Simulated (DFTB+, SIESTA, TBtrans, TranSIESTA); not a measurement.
**Green-function transport: butadienedithiolate between two C chains**

A study of how the conductance of butadienedithiolate between two C chains changes with the level of theory. The current runs along the third cell vector; the first and last atoms are layers of the leads.

Method: PBE, numerical atomic orbitals (DZP), PseudoDojo norm-conserving files converted to PSML; other levels are named step by step, in the first sound run; inputs show where later runs differ, in SIESTA 5.4.2, TranSIESTA 5.4.2, TBtrans 5.4.2, DFTB+ 25.1 with libNEGF and DFTB+ 25.1.

## (1) Starting point

The cell holds 26 atoms: 20 C, 2 S and 4 H. Its edges and angles: a = 10.736 Å, b = 9.000 Å, c = 28.089 Å, α = 90.0°, β = 90.0°, γ = 90.0°. Regions: left electrode layer, 6 atoms (6 C); scattering region, 14 atoms (8 C, 2 S and 4 H); right electrode layer, 6 atoms (6 C). Vacuum lies along a and b. The structure's axis is c.

Coordinates:

```xyz
26
Lattice="10.7358 0.0000 0.0000 0.0000 9.0000 0.0000 0.0000 0.0000 28.0891" Properties=species:S:1:pos:R:3
C     5.3679    4.5000    0.6400
C     5.3679    4.5000    1.9200
C     5.3679    4.5000    3.2000
C     5.3679    4.5000    4.4800
C     5.3679    4.5000    5.7600
C     5.3679    4.5000    7.0400
C     5.3679    4.5000    8.3200
C     5.3679    4.5000    9.6000
S     4.1816    4.5000   10.8865
C     4.2145    4.5000   12.6159
H     6.3164    4.5000   12.8112
H     3.2500    4.5000   13.1160
C     5.3548    4.5000   13.3204
C     5.3810    4.5000   14.7686
H     7.4858    4.5000   14.9731
H     4.4194    4.5000   15.2778
C     6.5213    4.5000   15.4732
S     6.5542    4.5000   17.2025
C     5.3679    4.5000   18.4891
C     5.3679    4.5000   19.7691
C     5.3679    4.5000   21.0491
C     5.3679    4.5000   22.3291
C     5.3679    4.5000   23.6091
C     5.3679    4.5000   24.8891
C     5.3679    4.5000   26.1691
C     5.3679    4.5000   27.4491
```

## (2) One principal layer of the lead

The half-infinite leads enter through self-energies, which come from the Hamiltonian of one bulk principal layer. This run also gives the lead's Fermi level, to which the junction is matched.

ELEC.fdf

```
SystemLabel ELEC
NumberOfAtoms 6
NumberOfSpecies 3
%block ChemicalSpeciesLabel
  1 6 C
  2 16 S
  3 1 H
%endblock ChemicalSpeciesLabel
LatticeConstant 1.0 Ang
%block LatticeVectors
  10.735780 0.000000 0.000000
  0.000000 9.000000 0.000000
  0.000000 0.000000 7.680000
%endblock LatticeVectors
AtomicCoordinatesFormat Ang
%block AtomicCoordinatesAndAtomicSpecies
  5.367890 4.500000 0.640000 1
  5.367890 4.500000 1.920000 1
  5.367890 4.500000 3.200000 1
  5.367890 4.500000 4.480000 1
  5.367890 4.500000 5.760000 1
  5.367890 4.500000 7.040000 1
%endblock AtomicCoordinatesAndAtomicSpecies
XC.Functional GGA
XC.Authors PBE
PAO.BasisSize DZP
PAO.EnergyShift 0.01 Ry
PAO.SplitNorm 0.15
Mesh.Cutoff 250 Ry
ElectronicTemperature 300 K
Spin non-polarized
MaxSCFIterations 200
SCF.MustConverge true
SCF.DM.Tolerance 0.0001
SCF.H.Tolerance 0.001 eV
SCF.Mixer.Method Pulay
SCF.Mixer.Weight 0.1
SCF.Mixer.History 10
WriteMullikenPop 1
%block kgrid.MonkhorstPack
  1 0 0 0.0
  0 1 0 0.0
  0 0 40 0.0
%endblock kgrid.MonkhorstPack
Diag.ParallelOverK true
TS.HS.Save true
```

On the command line:

```sh
$ OMP_NUM_THREADS=1 siesta ELEC.fdf > dzp.lead.out
```

Log:

```text
[set-up: chosen lines alone; mixer, timer, moment and ruler lines and repeats of a warning are left out throughout]
                           *  WELCOME TO SIESTA  *
reinit: Reading from file ELEC.fdf
reinit: System Label: ELEC
%block PAO.Basis                 # Define Basis set
# WARNING: This information might be incomplete!
C                     2                    # Species label, number of l-shells
 n=2   0   2                         # n, l, Nzeta
   4.484      3.048
   1.000      1.000
 n=2   1   2 P   1                   # n, l, Nzeta, Polarization, NzetaPol
   5.436      3.692
   1.000      1.000
S                     2                    # Species label, number of l-shells
 n=3   0   2                         # n, l, Nzeta
   4.449      3.085
   1.000      1.000
 n=3   1   2 P   1                   # n, l, Nzeta, Polarization, NzetaPol
   5.501      3.851
   1.000      1.000
H                     1                    # Species label, number of l-shells
 n=1   0   2 P   1                   # n, l, Nzeta, Polarization, NzetaPol
   5.233      3.529
   1.000      1.000
%endblock PAO.Basis
siesta: System type = chain
initatomlists: Number of atoms, orbitals, and projectors:      6    78    48
redata: Spin configuration                          = none
redata: Mesh Cutoff                                 =   250.0000 Ry
redata: Max. number of SCF Iter                     =      200
Total number of electrons:    24.000000
siesta: k-grid: Number of k-points = 21
Attempting to read DM from file... Failed...
InitMesh: MESH = 108 x 90 x 80 = 777600
InitMesh: Mesh cutoff (required, used) =   250.000   276.377 Ry
[...]
iscf     Eharris(eV)        E_KS(eV)     FreeEng(eV)     dDmax    Ef(eV) dHmax(eV)
   scf:    1     -981.217871     -973.692760     -973.696446  1.930709 -6.344988  3.819520
   scf:    2     -973.997884     -973.847378     -973.851063  0.010753 -6.102817  3.246286
   scf:    3     -974.534889     -974.262681     -974.266362  0.067556 -4.767972  0.082152
   scf:    4     -974.115953     -974.200439     -974.204122  0.031362 -5.421695  1.284202
   scf:    5     -974.304507     -974.263108     -974.266789  0.028377 -4.844318  0.020214
   scf:    6     -974.263120     -974.263114     -974.266795  0.000115 -4.840916  0.013871
mix: Pulay -- inversion failed, > SVD [rank/size] 2 / 5
   scf:    7     -974.263126     -974.263121     -974.266802  0.000324 -4.834539  0.000208
   scf:    8     -974.263121     -974.263121     -974.266802  0.000006 -4.834592  0.000141
SCF Convergence by DM+H criterion
max |DM_out - DM_in|         :     0.0000057372
max |H_out - H_in|      (eV) :     0.0001413017
SCF cycle converged after 8 iterations
[...]
siesta: E_KS(eV) =             -974.2631
[...]
Max    0.004690    constrained
[...]
siesta: Final energy (eV):
siesta:  Band Struct. =    -314.589181
siesta:       Kinetic =     656.707875
siesta:       Hartree =    1382.237995
siesta:         Edftu =       0.000000
siesta:       Eso     =       0.000000
siesta:    Ext. field =       0.000000
siesta:         Exch. =    -314.771235
siesta:         Corr. =     -28.551814
siesta:     Bulk bias =       0.000000
siesta:   Exch.-corr. =    -343.323050
siesta:  Ion-electron =   -3362.213866
siesta:       Ion-ion =     692.327924
siesta:       Ekinion =       0.000000
siesta: D3 dispersion =       0.000000
siesta:         Total =    -974.263121
siesta:         Fermi =      -4.834592
[...]
WARNING: BASIS_ENTHALPY and BASIS_HARRIS_ENTHALPY files are deprecated. They will be removed in future releases.
[...]
Mulliken Atomic Populations:
Atom #   charge [q] valence [e]  Species
     1     0.000027    3.999973  C
     2    -0.000054    4.000054  C
     3     0.000027    3.999973  C
     4     0.000027    3.999973  C
     5    -0.000054    4.000054  C
     6     0.000027    3.999973  C
--------------------
 Total    -0.000000
[...]
InitMesh               1       0.022       0.022     0.19
[...]
Job completed
Job completed
```

It took 12 s on 1 MPI rank of Intel Xeon 6975P-C (Granite Rapids), shared host; peak memory 0.27 GiB.

Numbers from this step:

```
free energy                                    : -974.2668 eV
Fermi energy                                   : -4.835 eV
orbitals                                       : 78
largest coupling past the next principal layer : 0 eV
```

SIESTA lists orbital radii in bohr. The longest on the lead's atoms, 5.44 bohr, is 2.88 Å, so two such orbitals overlap up to 5.75 Å; the nearest atoms of layers two apart are 8.96 Å apart. The projectors of the pseudopotentials let the Hamiltonian reach a little farther than the overlap.

The open system couples each principal layer to its neighbours alone. The stored Hamiltonian has no element past the next layer.

(Part 1 of 6 ends here.)

[Logs are printed without paths, hosts, clocks, repeated set-up lines and the standing remarks that a program may print on its own settings, such as how far it seeks lower states.]

[Hosts, paths, dates, database ids (printed as entryN), source tags and the programs' standing remarks are cut or masked in the printed files.]

[The hand estimate by Mott's formula is printed only where it lies within 25 % of the full integral.]
